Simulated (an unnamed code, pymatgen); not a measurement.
**What does Ca3CdO look like in a diffractometer?**

```
sample
1.0
    4.9030588300     0.0000000000     0.0000000000
    0.0000000000     4.9030588300     0.0000000000
    0.0000000000     0.0000000000     4.9030588300
Cd Ca O
1 3 1
Direct
0.00000000 0.00000000 0.00000000
0.50000000 0.50000000 0.00000000
0.50000000 0.00000000 0.50000000
0.00000000 0.50000000 0.50000000
0.50000000 0.50000000 0.50000000
```

A made-up structure: cell and coordinates come from a PBE relaxation of a made-up starting structure.

Q: Which lines appear with Mo Kα1 X-rays, λ = 0.7093 Å between 1° and 45°, and how strong are they (all lines; isotropic B of 0.5 Å² (Cd), 0.87 Å² (Ca) and 0.84 Å² (O))?

```csv
2θ (°),d (Å),I,hkl
8.296,4.9031,15.5,100
11.743,3.4670,40.2,110
14.394,2.8308,100.0,111
16.636,2.4515,66.0,200
18.616,2.1927,10.1,210
20.411,2.0017,18.1,211
23.611,1.7335,43.9,220
25.065,1.6344,5.7,"221, 300"
26.445,1.5505,7.9,310
27.761,1.4783,39.9,311
29.022,1.4154,14.1,222
30.235,1.3599,2.7,320
31.405,1.3104,8.8,321
33.636,1.2258,6.0,400
34.703,1.1892,3.5,"410, 322"
35.743,1.1557,4.2,"411, 330"
36.757,1.1248,13.9,331
37.747,1.0964,15.1,420
38.716,1.0699,2.5,421
39.665,1.0453,1.9,332
41.508,1.0008,10.1,422
42.405,0.9806,1.1,"430, 500"
43.286,0.9616,4.1,"431, 510"
44.154,0.9436,8.7,"511, 333"
```

The strongest lines are 111 at 14.39°, 200 at 16.64° and 220 at 23.61°. These are simulated lines (pymatgen; kinematic powder X-ray diffraction, neutral independent atoms without anomalous dispersion, Lorentz-polarisation factor of an unpolarised beam without monochromator).

Intensity goes as |F|² × multiplicity × Lorentz-polarisation factor, with F = Σ f exp(−B s²) × Σ exp 2πi(hx + ky + lz) over the elements, s = sin θ/λ (f in electrons):

| hkl | s (Å⁻¹) | Cd: f·T × phase sum | Ca: f·T × phase sum | O: f·T × phase sum | abs F | m | LP | I |
| --- | --- | --- | --- | --- | --- | --- | --- | --- |
| 111 | 0.177 | 39.72 × (1.00) | 14.56 × (3.00) | 5.87 × (-1.00) | 77.5 | 8 | 124.5 | 100.0 |
| 200 | 0.204 | 37.92 × (1.00) | 13.66 × (3.00) | 5.37 × (1.00) | 84.3 | 6 | 92.6 | 66.0 |
| 310 | 0.322 | 30.40 × (1.00) | 10.27 × (-1.00) | 3.49 × (1.00) | 23.6 | 24 | 35.4 | 7.9 |

For 111, |F| is 87 % of what all atoms in phase would give; for 310 it is 37 %.

Give the powder pattern for Cu Kα (mean) X-rays, λ = 1.54184 Å, 2θ from 5° to 135° (the 25 strongest lines; isotropic B of 0.38 Å² (Cd), 0.57 Å² (Ca) and 0.84 Å² (O)).

```csv
2θ (°),d (Å),I,hkl
18.093,4.9031,16.2,100
25.695,3.4670,40.8,110
31.606,2.8308,100.0,111
36.657,2.4515,64.3,200
41.168,2.1927,9.4,210
45.305,2.0017,16.5,211
52.811,1.7335,39.6,220
56.289,1.6344,4.9,"221, 300"
59.632,1.5505,6.7,310
62.863,1.4783,34.8,311
66.004,1.4154,12.2,222
72.074,1.3104,7.2,321
77.942,1.2258,5.3,400
80.825,1.1892,2.9,"322, 410"
83.684,1.1557,3.5,"411, 330"
86.528,1.1248,13.0,331
89.363,1.0964,14.4,420
100.758,1.0008,11.7,422
106.591,0.9616,4.9,"431, 510"
109.572,0.9436,12.4,"511, 333"
115.714,0.9105,3.1,"432, 520"
118.903,0.8952,3.4,521
125.606,0.8667,6.0,440
129.172,0.8535,2.4,"522, 441"
132.930,0.8409,4.0,"530, 433"
```

The strongest lines are 111 at 31.61°, 200 at 36.66° and 110 at 25.70°. These are simulated lines (pymatgen; kinematic powder X-ray diffraction, neutral independent atoms without anomalous dispersion, Lorentz-polarisation factor of an unpolarised beam without monochromator).

Wall times of the underlying runs (Ca3CdO), all on 4 threads of AMD EPYC 9R14 (Zen 4), shared host:

| program | run | level | atoms | k-mesh | cutoff | runs | wall time |
| --- | --- | --- | --- | --- | --- | --- | --- |
| pymatgen | X-ray powder pattern | – | – | – | – | 2 | 1 to 1.2 s each |
| unnamed code | cell relaxation | PBE | 5 | 6×6×6 | 420 eV | 1 | 4.1 s |

[Logs are printed without paths, hosts, clocks, repeated set-up lines and the standing remarks that a program may print on its own settings, such as how far it seeks lower states.]

[A formula made up here can match a known compound.]
